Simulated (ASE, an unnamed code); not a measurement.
# Energy and forces of random rock-salt alloy of CaS and PbS (64 atoms), part 2 of 2

Aim: energy, forces and density of states of random rock-salt alloy of CaS and PbS (64 atoms) at a fixed geometry.

unnamed code; Kohn-Sham DFT, PBE, PAW (set soft_2), plane waves.

The cell: 24 Ca, 32 S and 8 Pb. The host structure and its lattice constant were typed by rule, without a check against the phase diagram. The Brillouin zone is sampled at Γ only, in a cell whose shortest periodic width is 12 Å. The levels lack spin–orbit coupling.

So far: Set-up; Plane-wave single point.

## 3. Distances and neighbours

Bonds and neighbours are counted at the geometry of the runs.

Density 3.98 g/cm³, 23.78 Å³ an atom.

Pair distribution functions g(r), in bins of 0.2 Å:

| r (Å) | total | S-S | S-Ca | S-Pb | Ca-Ca | Ca-Pb | Pb-Pb |
| --- | --- | --- | --- | --- | --- | --- | --- |
| 2.80 | 5.50 | 0.00 | 10.95 | 11.25 | 0.00 | 0.00 | 0.00 |
| 3.00 | 1.34 | 0.00 | 2.76 | 2.48 | 0.00 | 0.00 | 0.00 |
| 3.20 | 0.00 | 0.00 | 0.00 | 0.00 | 0.00 | 0.00 | 0.00 |
| 3.40 | 0.00 | 0.00 | 0.00 | 0.00 | 0.00 | 0.00 | 0.00 |
| 3.60 | 0.00 | 0.00 | 0.00 | 0.00 | 0.00 | 0.00 | 0.00 |
| 3.80 | 0.00 | 0.00 | 0.00 | 0.00 | 0.00 | 0.00 | 0.00 |
| 4.00 | 6.09 | 11.97 | 0.00 | 0.00 | 12.37 | 12.65 | 11.55 |
| 4.20 | 0.77 | 1.74 | 0.00 | 0.00 | 1.11 | 1.85 | 0.00 |
| 4.40 | 0.00 | 0.00 | 0.00 | 0.00 | 0.00 | 0.00 | 0.00 |
| 4.60 | 0.00 | 0.00 | 0.00 | 0.00 | 0.00 | 0.00 | 0.00 |
| 4.80 | 0.00 | 0.00 | 0.00 | 0.00 | 0.00 | 0.00 | 0.00 |
| 5.00 | 3.05 | 0.00 | 6.11 | 6.09 | 0.00 | 0.00 | 0.00 |
| 5.20 | 0.00 | 0.00 | 0.00 | 0.00 | 0.00 | 0.00 | 0.00 |
| 5.40 | 0.00 | 0.00 | 0.00 | 0.00 | 0.00 | 0.00 | 0.00 |
| 5.60 | 0.05 | 0.11 | 0.00 | 0.00 | 0.13 | 0.00 | 0.00 |
| 5.80 | 1.67 | 3.32 | 0.00 | 0.00 | 3.30 | 3.43 | 3.44 |
| 6.00 | 0.00 | 0.00 | 0.00 | 0.00 | 0.00 | 0.00 | 0.00 |
| 6.20 | 0.00 | 0.00 | 0.00 | 0.00 | 0.00 | 0.00 | 0.00 |
| 6.40 | 5.46 | 0.00 | 10.92 | 10.95 | 0.00 | 0.00 | 0.00 |
| 6.60 | 0.03 | 0.00 | 0.06 | 0.06 | 0.00 | 0.00 | 0.00 |
| 6.80 | 0.00 | 0.00 | 0.00 | 0.00 | 0.00 | 0.00 | 0.00 |
| 7.00 | 4.47 | 8.93 | 0.00 | 0.00 | 9.02 | 8.45 | 10.68 |
| 7.20 | 0.11 | 0.21 | 0.00 | 0.00 | 0.29 | 0.19 | 0.00 |
| 7.40 | 0.00 | 0.00 | 0.00 | 0.00 | 0.00 | 0.00 | 0.00 |
| 7.60 | 0.00 | 0.00 | 0.00 | 0.00 | 0.00 | 0.00 | 0.00 |
| 7.80 | 0.00 | 0.00 | 0.00 | 0.00 | 0.00 | 0.00 | 0.00 |

Bonds by pair of elements; cutoffs follow the first minimum of g(r), held within bounds set by covalent radii, and pairs that aren't listed don't count as bonded:

| pair A-B | cutoff (Å) | bonds | mean length (Å) | spread (Å) | shortest (Å) | B about A | A about B |
| --- | --- | --- | --- | --- | --- | --- | --- |
| S-Ca | 3.33 | 144 | 2.88 | 0.027 | 2.81 | 4.5 | 6 |
| S-Pb | 3.33 | 48 | 2.88 | 0.031 | 2.82 | 1.5 | 6 |

How many atoms have how many bonded neighbours:

| element | mean | 6 |
| --- | --- | --- |
| Ca | 6 | 24 |
| Pb | 6 | 8 |
| S | 6 | 32 |

Bond angles, per cent of each kind in bins of 5°:

| angle (°) | S-Ca-S | Ca-S-Ca | Ca-S-Pb | S-Pb-S | Pb-S-Pb |
| --- | --- | --- | --- | --- | --- |
| 85–90 | 40.3 | 42.1 | 35.1 | 38.3 | 42.3 |
| 90–95 | 39.7 | 37.6 | 45.7 | 41.7 | 34.6 |
| 95–100 | 0.0 | 0.0 | 0.0 | 0.0 | 0.0 |
| 100–105 | 0.0 | 0.0 | 0.0 | 0.0 | 0.0 |
| 105–110 | 0.0 | 0.0 | 0.0 | 0.0 | 0.0 |
| 110–115 | 0.0 | 0.0 | 0.0 | 0.0 | 0.0 |
| 115–120 | 0.0 | 0.0 | 0.0 | 0.0 | 0.0 |
| 120–125 | 0.0 | 0.0 | 0.0 | 0.0 | 0.0 |
| 125–130 | 0.0 | 0.0 | 0.0 | 0.0 | 0.0 |
| 130–135 | 0.0 | 0.0 | 0.0 | 0.0 | 0.0 |
| 135–140 | 0.0 | 0.0 | 0.0 | 0.0 | 0.0 |
| 140–145 | 0.0 | 0.0 | 0.0 | 0.0 | 0.0 |
| 145–150 | 0.0 | 0.0 | 0.0 | 0.0 | 0.0 |
| 150–155 | 0.0 | 0.0 | 0.0 | 0.0 | 0.0 |
| 155–160 | 0.0 | 0.0 | 0.0 | 0.0 | 0.0 |
| 160–165 | 0.0 | 0.0 | 0.0 | 0.0 | 0.0 |
| 165–170 | 0.0 | 0.0 | 0.0 | 0.0 | 0.0 |
| 170–175 | 0.0 | 0.0 | 0.0 | 0.0 | 0.0 |
| 175–180 | 20.0 | 20.3 | 19.1 | 20.0 | 23.1 |

Bond angles (no mean is given where the spread exceeds 20°):

| angle | count | mean (°) | spread (°) |
| --- | --- | --- | --- |
| S-Ca-S | 360 | - | - |
| Ca-S-Ca | 266 | - | - |
| Ca-S-Pb | 188 | - | - |
| S-Pb-S | 120 | - | - |
| Pb-S-Pb | 26 | - | - |

With the cutoffs above, all Ca atoms have 6, all Pb atoms have 6 and all S atoms have 6 bonded neighbours.

Local excerpt of 13 atoms (numbers count through the whole input) about S48, which bears the longest force; x, y, z are measured from there.

| atom | x | y | z | distance (Å) | bonds | Fx | Fy | Fz (eV/Å) |
| --- | --- | --- | --- | --- | --- | --- | --- | --- |
| S48 | 0.00 | 0.00 | 0.00 | 0.00 | 6 | 0.76 | -0.08 | 0.67 |
| Pb15 | -2.83 | 0.00 | 0.02 | 2.83 | 6 | -0.22 | 0.02 | -0.10 |
| Pb35 | 0.01 | -0.03 | -2.85 | 2.85 | 6 | -0.08 | 0.20 | -0.09 |
| Ca47 | 2.88 | 0.01 | 0.01 | 2.88 | 6 | 0.18 | -0.07 | 0.04 |
| Ca57 | 0.02 | 2.88 | 0.02 | 2.88 | 6 | 0.08 | -0.03 | -0.10 |
| Ca41 | 0.03 | -2.89 | -0.02 | 2.89 | 6 | 0.02 | -0.03 | 0.10 |
| Ca43 | 0.01 | -0.02 | 2.90 | 2.90 | 6 | 0.02 | 0.09 | -0.04 |
| S26 | -2.80 | 2.86 | 0.02 | 4.00 | 6 | 0.23 | 0.57 | 0.01 |
| S4 | -2.82 | -0.02 | -2.89 | 4.04 | 6 | -0.16 | 0.06 | -0.47 |
| S62 | 0.04 | 2.88 | 2.87 | 4.06 | 6 | -0.56 | -0.07 | 0.10 |
| S46 | 0.03 | -2.88 | 2.87 | 4.06 | 6 | -0.08 | -0.01 | -0.01 |
| S38 | 0.03 | -2.87 | -2.88 | 4.07 | 6 | 0.00 | -0.55 | 0.12 |
| S12 | -2.89 | -0.01 | 2.88 | 4.08 | 6 | 0.19 | -0.04 | 0.56 |

The column of bonds counts only the pairs S-Ca within 3.33 Å, S-Pb within 3.33 Å; other neighbours, such as metal atoms beside each other in a compound, aren't counted, and periodic images can show an atom twice.

## 4. Outcome

```yaml
free_energy_per_atom: -2622.3738 eV/atom
density: 3.977 g/cm³
pressure: 2.017 GPa
r_m_s_force_component: 0.2621 eV/Å
spacing_of_highest_filled_and_lowest_empty_level: 1.895 eV
wall_time_of_the_1_dft_run: 13 s
```

In words: Between filled and empty levels lie 1.90 eV at Γ alone; the mesh holds the band edges only if they fold onto it, so the gap at this level can be narrower or closed. With the cutoffs above, all Ca atoms have 6, all Pb atoms have 6 and all S atoms have 6 bonded neighbours.

What to keep in mind: The geometry was built by rule, was displaced at random and isn't relaxed at this level: its force components are 0.26 eV/Å r.m.s. The pressure of 2.0 GPa belongs to a cell and atoms that aren't relaxed at this level.

Wall times in the study that this comes from, which may hold more runs than are used here (Ca3PbS4, 64 atoms), on shared hosts:

| program | run | level | k-mesh | cutoff | hardware | wall time |
| --- | --- | --- | --- | --- | --- | --- |
| ASE | building the cell | – | – | – | 1 thread of Intel Xeon at 2.80GHz (Skylake/Cascade Lake) | 0.78 s |
| unnamed code | SCF and DOS | PBE | 1×1×1 | 420 eV | 8 threads of Arm Neoverse V1 | 13 s |

[Logs are printed without paths, hosts, clocks, repeated set-up lines and the standing remarks that a program may print on its own settings, such as how far it seeks lower states.]

[Hosts, paths, dates, database ids (printed as entryN), source tags and the programs' standing remarks are cut or masked in the printed files.]
